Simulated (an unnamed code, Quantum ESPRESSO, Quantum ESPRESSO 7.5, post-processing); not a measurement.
# honeycomb ZnO, 1 layer in an electric field

Wanted: polarisability and gap of honeycomb ZnO, 1 layer against a perpendicular field.

Method: plane-wave DFT, PBE, GBRV ultrasoft pseudopotentials (geometry and cross-check by the unnamed code with PAW datasets; geometry under PBE), in Quantum ESPRESSO 7.5.

Most raw output is cut from this account.

## 1. Set-up

The cell holds 2 atoms: 1 O and 1 Zn. Cell: a = 3.290 Å, b = 3.290 Å, c = 17.000 Å, α = 90.0°, β = 90.0°, γ = 120.0°. It derives from ZnO. Vacuum lies along c.

This sheet is a model structure: its symmetry is held, and its stability is not tested here.

## 2. Relaxation with the unnamed code

A relaxation in the unnamed code fixes the structure of this slab for the runs on it.

input.yaml

```yaml
crystal:
  lattice:
    - [3.29, 0.0, 0.0]
    - [-1.645, 2.8492235785, 0.0]
    - [0.0, 0.0, 17.0]
  atoms:
    - { symbol: O, position: [0.6666666667, 0.3333333333, 0.5] }
    - { symbol: Zn, position: [0.3333333333, 0.6666666667, 0.5] }
kpoints:
  mp_grid: { grid: [12, 12, 1] }
hamiltonian:
  xc: pbe
scf:
  occupations: { method: fermi_dirac, width: 0.05 }
  convergence: { dr2_threshold: 1.0e-08 }
efield:
  axis: 3
  dipole_correction: true
  ramp_position: 0.97
  ramp_width: 0.04
relax:
  f_tol: 0.01
  cell: { fix: [c, alpha, beta] }
output:
  write_potential: true
  write_density: true
  volumetric_format: npy
```

Command:

```
$ dft run input.yaml --threads 4 --pin off --max-ram 8192MiB --backend cpu --events-out ev --progress --plain --runs-dir out
```

It took 4.7 s on 4 threads of Intel Xeon Platinum 8375C at 2.90GHz (Ice Lake), shared host; peak memory 0.5 GiB; 13 s of CPU time.

Relaxation path:

```csv
step,energy less that of the first step (eV),largest force component (eV/Å),pressure (GPa),volume (Å³)
1,0.0000,0.0000,-0.21,159.36
2,-0.0011,0.0000,-0.12,158.84
3,-0.0019,0.0000,0.00,158.16
4*,-0.0012,0.0000,0.00,158.16
```

Relaxation steps marked * repeat the geometry before them on a plane-wave basis chosen anew for their cell, so energy and pressure can jump there.

```
cell as run  before  after  change
      a (Å)   3.290  3.278  -0.4 %
      b (Å)   3.290  3.278  -0.4 %
```

The relaxed structure:

```
O Zn
1.0
     3.27766    0.00000    0.00000
    -1.63883    2.83853    0.00000
     0.00000    0.00000   17.00000
O Zn
1 1
Direct
  0.66667 0.33333 0.50000
  0.33333 0.66667 0.50000
```

Read from the output:

```
free energy                                                      : -3886.4039 eV
Fermi energy                                                     : -2.477 eV
gap by band count                                                : 1.656 eV
symmetry operations                                              : 6
dipole along the normal                                          : -1.98e-6 e·Å
vacuum level at the upper face over a Fermi level inside the gap : 4.337 eV
vacuum level at the lower face over a Fermi level inside the gap : 4.337 eV
```

## 3. SCF with pw.x: no field

The zero-field run is the reference. tefield and dipfield are on already, so that all runs share k-points and boundary.

Level of this step: plane-wave DFT, PBE, GBRV ultrasoft pseudopotentials (Quantum ESPRESSO 7.5).

f0.in

```
&control
  prefix = 'f0'
  outdir = './out'
  pseudo_dir = './pseudo'
  calculation = 'scf'
  tprnfor = .true.
  tefield = .true.
  dipfield = .true.
/
&system
  ibrav = 0
  nat = 2
  ntyp = 2
  ecutwfc = 40
  ecutrho = 200
  occupations = 'smearing'
  smearing = 'fd'
  degauss = 0.004
  edir = 3
  emaxpos = 0.97
  eopreg = 0.04
  eamp = 0.0
/
&electrons
  conv_thr = 1e-09
  mixing_beta = 0.4
  electron_maxstep = 120
  mixing_mode = 'plain'
/
ATOMIC_SPECIES
  O   15.9990  o_pbe_v1.2.uspp.F.UPF
  Zn  65.3800  zn_pbe_v1.uspp.F.UPF
CELL_PARAMETERS angstrom
  3.27765613452329 -0.00000000000000 0.00000000000000
  -1.63882806726165 2.83853347736708 0.00000000000000
  0.00000000000000 0.00000000000000 17.00000000000000
ATOMIC_POSITIONS crystal
  O   0.666666666667 0.333333333333 0.499999958694
  Zn  0.333333333333 0.666666666667 0.500000041306
K_POINTS automatic
  12 12 1 0 0 0
```

Command:

```
$ OMP_NUM_THREADS=1 mpirun -n 4 pw.x -nk 4 -in f0.in > f0.out
```

Numbers from this step:

```
free energy                          : -6719.6170 eV
Fermi energy                         : -2.240 eV
dipole along the normal              : 0 e·Å
valence top, on the run's zero       : -3.114 eV
conduction bottom, on the run's zero : -1.419 eV
gap by band count                    : 1.694 eV
```

The run needed 10 iterations to bring the estimated error under 1e-09 Ry.

## 4. Potential by pp.x

plot_num = 11 writes the bare and Hartree potential. It leaves out exchange and correlation, which fade slowly, so it flattens close to the surface.

f0.pot.in

```
&inputpp
  prefix = 'f0'
  outdir = './out'
  filplot = 'f0.pot.dat'
  plot_num = 11
/
```

Command:

```
$ OMP_NUM_THREADS=1 mpirun -n 4 pp.x -in f0.pot.in > f0.pot.out
```

This step gave:

- slope of the potential above: 2.88e-5 eV/Å
- upper vacuum line continued to the top atoms, over the valence top: 5.213 eV
- slope of the potential below: -2.68e-5 eV/Å
- lower vacuum line continued to the bottom atoms, over the valence top: 5.213 eV
- vacuum level at the upper face over the valence top of the mesh: 5.213 eV
- vacuum level at the lower face over the valence top of the mesh: 5.213 eV

The vacuum is flat to 0.1 meV/Å, so its level is well defined. Inside the slab the curve depends on the local part of the pseudopotentials; only the vacuum level has a meaning of its own.

## 5. Band structure: no field

The density is frozen and the levels are solved along a path.

f0.bands.in is the input of step 3 with these lines changed:

```diff
@@ -1,7 +1,6 @@
 &control
-  prefix = 'f0'
+  prefix = 'f0.bands'
   outdir = './out'
   pseudo_dir = './pseudo'
-  calculation = 'scf'
-  tprnfor = .true.
+  calculation = 'bands'
   tefield = .true.
@@ -22,8 +21,9 @@
   eamp = 0.0
+  nbnd = 19
 /
 &electrons
-  conv_thr = 1e-09
+  conv_thr = 1e-07
   mixing_beta = 0.4
   electron_maxstep = 120
-  mixing_mode = 'plain'
+  mixing_mode = 'local-TF'
 /
@@ -39,3 +39,7 @@
   Zn  0.333333333333 0.666666666667 0.500000041306
-K_POINTS automatic
-  12 12 1 0 0 0
+K_POINTS crystal_b
+4
+  0.0000000000 0.0000000000 0.0000000000 14
+  0.5000000000 0.0000000000 0.0000000000 14
+  0.3333333333 0.3333333333 0.0000000000 14
+  0.0000000000 0.0000000000 0.0000000000 1
```

Command:

```
$ cp -r out/f0.save out/f0.bands.save
$ cp out/f0.xml out/f0.bands.xml
$ OMP_NUM_THREADS=1 mpirun -n 4 pw.x -nk 4 -in f0.bands.in > f0.bands.out
```

This step gave:

| Quantity | Value |
| --- | --- |
| conduction bottom, on the run's zero | -1.420 eV |

Band numbers count within the set of bands kept for display. Electronic bands along the path, in eV, zero at the highest filled level of the SCF mesh; v1 is the highest filled band, c1 the lowest empty one:

```csv
point,v4,v3,v2,v1,c1,c2,c3,c4
Γ,-4.74,-2.53,0.00,0.00,1.69,4.43,4.78,5.85
halfway,-4.69,-2.03,-1.70,-0.89,3.74,5.16,5.98,6.89
M,-4.60,-3.74,-1.87,-0.90,6.09,6.25,7.75,9.05
halfway,-4.52,-3.78,-2.58,-0.82,6.49,6.72,8.09,9.31
K,-4.15,-3.74,-3.64,-0.72,6.84,7.31,8.96,9.62
halfway,-4.67,-2.29,-1.50,-1.37,4.26,5.37,6.38,7.22
Γ,-4.74,-2.53,0.00,0.00,1.69,4.43,4.78,5.85
```

Along this path the valence top lies at Γ and the conduction bottom at Γ.

## 6. Self-consistent run: field 0.1 V/Å

eamp is the field in Hartree atomic units (1 a.u. = 51.42 V/Å). With dipfield on, it is the field in the vacuum beside an isolated sheet. The run starts from the density of the one before.

f1.in is the input of step 3 with these lines changed:

```diff
@@ -1,3 +1,3 @@
 &control
-  prefix = 'f0'
+  prefix = 'f1'
   outdir = './out'
@@ -21,3 +21,3 @@
   eopreg = 0.04
-  eamp = 0.0
+  eamp = 0.00194469
 /
@@ -28,2 +28,3 @@
   mixing_mode = 'plain'
+  startingpot = 'file'
 /
```

Command:

```
$ cp -r out/f0.save out/f1.save
$ OMP_NUM_THREADS=1 mpirun -n 4 pw.x -nk 4 -in f1.in > f1.out
```

This step gave:

| Item | Value |
| --- | --- |
| free energy | -6719.6176 eV |
| Fermi energy | -2.227 eV |
| dipole along the normal | 0.01141 e·Å |
| valence top, on the run's zero | -3.100 eV |
| conduction bottom, on the run's zero | -1.407 eV |
| gap by band count | 1.693 eV |

The dipole goes from 0.0000 to 0.0114 e Å, 0.1141 e Å per V/Å.

## 7. Electrostatic potential

f1.pot.in

```
&inputpp
  prefix = 'f1'
  outdir = './out'
  filplot = 'f1.pot.dat'
  plot_num = 11
/
```

Command:

```
$ OMP_NUM_THREADS=1 mpirun -n 4 pp.x -in f1.pot.in > f1.pot.out
```

This step gave:

```
slope of the potential above                                          : 0.1000 eV/Å
upper vacuum line continued to the top atoms, over the valence top    : 5.103 eV
slope of the potential below                                          : 0.09997 eV/Å
lower vacuum line continued to the bottom atoms, over the valence top : 5.325 eV
```

The slope in the vacuum is 0.100 eV/Å for an applied 0.10 V/Å, as it should be.

## 8. Self-consistent run: field 0.2 V/Å

f2.in is the input of step 6 with these lines changed:

```diff
@@ -1,3 +1,3 @@
 &control
-  prefix = 'f1'
+  prefix = 'f2'
   outdir = './out'
@@ -21,3 +21,3 @@
   eopreg = 0.04
-  eamp = 0.00194469
+  eamp = 0.00388938
 /
```

Command:

```
$ cp -r out/f0.save out/f2.save
$ OMP_NUM_THREADS=1 mpirun -n 4 pw.x -nk 4 -in f2.in > f2.out
```

This step gave:

* free energy: -6719.6193 eV
* Fermi energy: -2.215 eV
* dipole along the normal: 0.02286 e·Å
* valence top, on the run's zero: -3.086 eV
* conduction bottom, on the run's zero: -1.397 eV
* gap by band count: 1.689 eV

The dipole goes from 0.0000 to 0.0229 e Å, 0.1143 e Å per V/Å.

## 9. Electrostatic potential

f2.pot.in

```
&inputpp
  prefix = 'f2'
  outdir = './out'
  filplot = 'f2.pot.dat'
  plot_num = 11
/
```

Command:

```
$ OMP_NUM_THREADS=1 mpirun -n 4 pp.x -in f2.pot.in > f2.pot.out
```

This step gave:

* slope of the potential above: 0.2000 eV/Å
* upper vacuum line continued to the top atoms, over the valence top: 4.994 eV
* slope of the potential below: 0.2000 eV/Å
* lower vacuum line continued to the bottom atoms, over the valence top: 5.438 eV

The slope in the vacuum is 0.200 eV/Å for an applied 0.20 V/Å, as it should be.

## 10. Bands along a path: field 0.2 V/Å

f2.bands.in is the input of step 5 with these lines changed:

```diff
@@ -1,3 +1,3 @@
 &control
-  prefix = 'f0.bands'
+  prefix = 'f2.bands'
   outdir = './out'
@@ -20,3 +20,3 @@
   eopreg = 0.04
-  eamp = 0.0
+  eamp = 0.00388938
   nbnd = 19
```

Command:

```
$ cp -r out/f2.save out/f2.bands.save
$ cp out/f2.xml out/f2.bands.xml
$ OMP_NUM_THREADS=1 mpirun -n 4 pw.x -nk 4 -in f2.bands.in > f2.bands.out
```

Band numbers count within the set of bands kept for display. The electronic bands at the labelled points (eV, zero at the highest filled level of the SCF mesh; v1 is the highest filled band, c1 the lowest empty one):

| point | v4 | v3 | v2 | v1 | c1 | c2 | c3 | c4 |
| --- | --- | --- | --- | --- | --- | --- | --- | --- |
| Γ | -4.73 | -2.53 | 0.00 | 0.00 | 1.69 | 4.05 | 4.67 | 5.71 |
| halfway | -4.69 | -2.03 | -1.70 | -0.89 | 3.72 | 5.05 | 5.56 | 6.91 |
| M | -4.60 | -3.74 | -1.87 | -0.90 | 6.07 | 6.26 | 7.74 | 8.69 |
| halfway | -4.52 | -3.78 | -2.57 | -0.82 | 6.46 | 6.74 | 8.06 | 9.07 |
| K | -4.15 | -3.74 | -3.64 | -0.72 | 6.82 | 7.33 | 8.93 | 9.62 |
| halfway | -4.67 | -2.29 | -1.50 | -1.36 | 4.23 | 5.32 | 5.90 | 7.30 |
| Γ | -4.73 | -2.53 | 0.00 | 0.00 | 1.69 | 4.05 | 4.67 | 5.71 |

Upper empty bands that drop with the field can be states of the vacuum, held by the sawtooth; they depend on the cell's width.

Along this path the valence top lies at Γ and the conduction bottom at Γ.

## 11. Ground state: field 0.4 V/Å

f3.in is the input of step 8 with these lines changed:

```diff
@@ -1,3 +1,3 @@
 &control
-  prefix = 'f2'
+  prefix = 'f3'
   outdir = './out'
@@ -21,3 +21,3 @@
   eopreg = 0.04
-  eamp = 0.00388938
+  eamp = 0.00777876
 /
```

Command:

```
$ cp -r out/f0.save out/f3.save
$ OMP_NUM_THREADS=1 mpirun -n 4 pw.x -nk 4 -in f3.in > f3.out
```

Numbers from this step:

| Quantity | Value |
| --- | --- |
| free energy | -6719.6261 eV |
| Fermi energy | -2.200 eV |
| dipole along the normal | 0.04576 e·Å |
| valence top, on the run's zero | -3.063 eV |
| conduction bottom, on the run's zero | -1.390 eV |
| gap by band count | 1.673 eV |

The dipole goes from 0.0000 to 0.0458 e Å, 0.1144 e Å per V/Å.

## 12. Potential by pp.x

f3.pot.in

```
&inputpp
  prefix = 'f3'
  outdir = './out'
  filplot = 'f3.pot.dat'
  plot_num = 11
/
```

Command:

```
$ OMP_NUM_THREADS=1 mpirun -n 4 pp.x -in f3.pot.in > f3.pot.out
```

Read from the output:

- slope of the potential above: 0.4000 eV/Å
- upper vacuum line continued to the top atoms, over the valence top: 4.779 eV
- slope of the potential below: 0.3999 eV/Å
- lower vacuum line continued to the bottom atoms, over the valence top: 5.669 eV

The slope in the vacuum is 0.400 eV/Å for an applied 0.40 V/Å, as it should be.

Each curve counts from the valence top of its own run.

The runs together. Table of potential energy by z:

```csv
z (Å),potential at 0 V/Å (eV),potential at 0.1 V/Å (eV),potential at 0.2 V/Å (eV),potential at 0.4 V/Å (eV)
0.0,5.21,4.84,4.48,3.75
0.5,5.21,4.53,3.84,2.47
1.0,5.21,4.58,3.94,2.67
1.5,5.21,4.63,4.04,2.87
2.0,5.21,4.68,4.14,3.07
2.5,5.21,4.73,4.24,3.27
3.0,5.21,4.78,4.34,3.47
3.5,5.21,4.83,4.44,3.67
4.0,5.21,4.88,4.54,3.87
4.5,5.21,4.92,4.64,4.07
5.0,5.21,4.97,4.74,4.27
5.5,5.21,5.02,4.83,4.46
6.0,5.19,5.05,4.91,4.64
6.5,5.12,5.02,4.93,4.75
7.0,4.79,4.74,4.69,4.59
7.5,3.27,3.25,3.23,3.20
8.0,-4.56,-4.56,-4.57,-4.58
8.5,-15.1,-15.1,-15.1,-15.1
9.0,-4.56,-4.55,-4.55,-4.53
9.5,3.27,3.29,3.31,3.35
10.0,4.79,4.84,4.90,5.00
10.5,5.12,5.21,5.31,5.50
11.0,5.19,5.33,5.48,5.76
11.5,5.21,5.40,5.59,5.98
12.0,5.21,5.45,5.69,6.18
12.5,5.21,5.50,5.79,6.38
13.0,5.21,5.55,5.89,6.58
13.5,5.21,5.60,5.99,6.78
14.0,5.21,5.65,6.09,6.98
14.5,5.21,5.70,6.19,7.18
15.0,5.21,5.75,6.29,7.38
15.5,5.21,5.80,6.39,7.58
16.0,5.21,5.85,6.49,7.78
16.5,5.21,5.83,6.45,7.69
```

## 13. Band structure: field 0.4 V/Å

f3.bands.in is the input of step 10 with these lines changed:

```diff
@@ -1,3 +1,3 @@
 &control
-  prefix = 'f2.bands'
+  prefix = 'f3.bands'
   outdir = './out'
@@ -20,3 +20,3 @@
   eopreg = 0.04
-  eamp = 0.00388938
+  eamp = 0.00777876
   nbnd = 19
```

Command:

```
$ cp -r out/f3.save out/f3.bands.save
$ cp out/f3.xml out/f3.bands.xml
$ OMP_NUM_THREADS=1 mpirun -n 4 pw.x -nk 4 -in f3.bands.in > f3.bands.out
```

Band numbers count within the set of bands kept for display. The electronic bands at the labelled points (eV, zero at the highest filled level of the SCF mesh; v1 is the highest filled band, c1 the lowest empty one):

```csv
point,v4,v3,v2,v1,c1,c2,c3,c4
Γ,-4.73,-2.53,0.00,0.00,1.67,3.27,4.40,5.61
halfway,-4.69,-2.03,-1.70,-0.89,3.66,4.46,5.24,6.57
M,-4.60,-3.74,-1.87,-0.90,6.01,6.28,7.64,7.94
halfway,-4.52,-3.78,-2.57,-0.82,6.39,6.78,7.95,8.35
K,-4.15,-3.74,-3.64,-0.72,6.78,7.36,8.81,9.32
halfway,-4.67,-2.29,-1.50,-1.36,4.15,4.86,5.49,6.90
Γ,-4.73,-2.53,0.00,0.00,1.67,3.27,4.40,5.61
```

Upper empty bands that drop with the field can be states of the vacuum, held by the sawtooth; they depend on the cell's width.

Along this path the valence top lies at Γ and the conduction bottom at Γ.

## 14. Density by pp.x

The density shows how far the electrons spill into the vacuum.

f0.rho.in

```
&inputpp
  prefix = 'f0'
  outdir = './out'
  filplot = 'f0.rho.dat'
  plot_num = 0
/
```

Command:

```
$ OMP_NUM_THREADS=1 mpirun -n 4 pp.x -in f0.rho.in > f0.rho.out
```

Numbers from this step:

| Quantity | Value |
| --- | --- |
| electrons by integration | 26.00 e |

Mean over planes. Valence density, planar mean against z:

```
z (Å)  valence density, planar mean (e/Å³)
  5.5                               2.4e-4
  6.0                              0.00103
  6.5                              0.00463
  7.0                               0.0214
  7.5                                0.108
  8.0                                0.788
  8.5                                 3.95
  9.0                                0.788
  9.5                                0.108
 10.0                               0.0214
 10.5                              0.00463
 11.0                              0.00103
 11.5                               2.4e-4
```

Valence density in the ca plane at fractional y = 0.333, with atoms of O within 0.2 Å of it. It is the smooth field of the valence electrons, not physical close to the nuclei.

Ten steps, logarithmic in the rise over the least value, from '0' (0.0 e/Å³) to '9' (6.7 e/Å³), each cell a mean:
```
00000000000000000002355431000000000000000000
00000000000000000012589741000000000000000000
00000000000000000013699852000000000000000000
00000000000000000012578741000000000000000000
00000000000000000001355421000000000000000000
00000000000000000001234320000000000000000000
00000000000000000001233310000000000000000000
00000000000000000001233321000000000000000000
```
Columns run along c (17.0 Å), rows up along a (3.3 Å). Atoms in or near the plane, at fractional coordinates: O at (0.50, 0.67).

The density integrates to 26.000 electrons, as the 26 of the input ask.

## 15. Density by pp.x

f2.rho.in

```
&inputpp
  prefix = 'f2'
  outdir = './out'
  filplot = 'f2.rho.dat'
  plot_num = 0
/
```

Command:

```
$ OMP_NUM_THREADS=1 mpirun -n 4 pp.x -in f2.rho.in > f2.rho.out
```

## 16. Charge moved by a field of 0.2 V/Å

Read from the output:

```
largest charge moved across a plane : 9.98e-4 e/Å²
dipole step                         : -0.4444 eV
```

Table of planar mean by z:

```
z (Å)  planar mean (e/Å³)
  2.5              4.2e-8
  3.0              1.1e-7
  3.5              3.5e-7
  4.0              1.1e-6
  4.5              3.4e-6
  5.0              1.0e-5
  5.5              3.0e-5
  6.0              8.2e-5
  6.5              2.1e-4
  7.0              4.8e-4
  7.5              8.0e-4
  8.0              4.2e-4
  8.5              3.0e-6
  9.0             -4.5e-4
  9.5             -8.0e-4
 10.0             -4.7e-4
 10.5             -2.0e-4
 11.0             -7.5e-5
 11.5             -2.6e-5
 12.0             -8.5e-6
 12.5             -2.6e-6
 13.0             -7.8e-7
 13.5             -2.3e-7
 14.0             -6.8e-8
```

Table of running integral, electrons below z by z:

| z (Å) | running integral, electrons below z (e/Å²) |
| --- | --- |
| 3.0 | 5.6e-8 |
| 3.5 | 1.7e-7 |
| 4.0 | 5.4e-7 |
| 4.5 | 1.7e-6 |
| 5.0 | 5.2e-6 |
| 5.5 | 1.6e-5 |
| 6.0 | 4.5e-5 |
| 6.5 | 1.2e-4 |
| 7.0 | 3.0e-4 |
| 7.5 | 6.4e-4 |
| 8.0 | 9.8e-4 |
| 8.5 | 9.7e-4 |
| 9.0 | 9.2e-4 |
| 9.5 | 5.4e-4 |
| 10.0 | 2.3e-4 |
| 10.5 | 8.8e-5 |
| 11.0 | 3.1e-5 |
| 11.5 | 1.0e-5 |
| 12.0 | 3.1e-6 |
| 12.5 | 9.4e-7 |
| 13.0 | 2.8e-7 |
| 13.5 | 8.0e-8 |

(Continued in part 2 of 2.)

[Logs are printed without paths, hosts, clocks, repeated set-up lines and the standing remarks that a program may print on its own settings, such as how far it seeks lower states.]

[Hosts, paths, dates, database ids (printed as entryN), source tags and the programs' standing remarks are cut or masked in the printed files.]

[Maps of the electrostatic potential energy from the unnamed code leave out the sawtooth potential of an applied field or a dipole correction, so their vacuum need not be flat; planar profiles and work functions include it.]
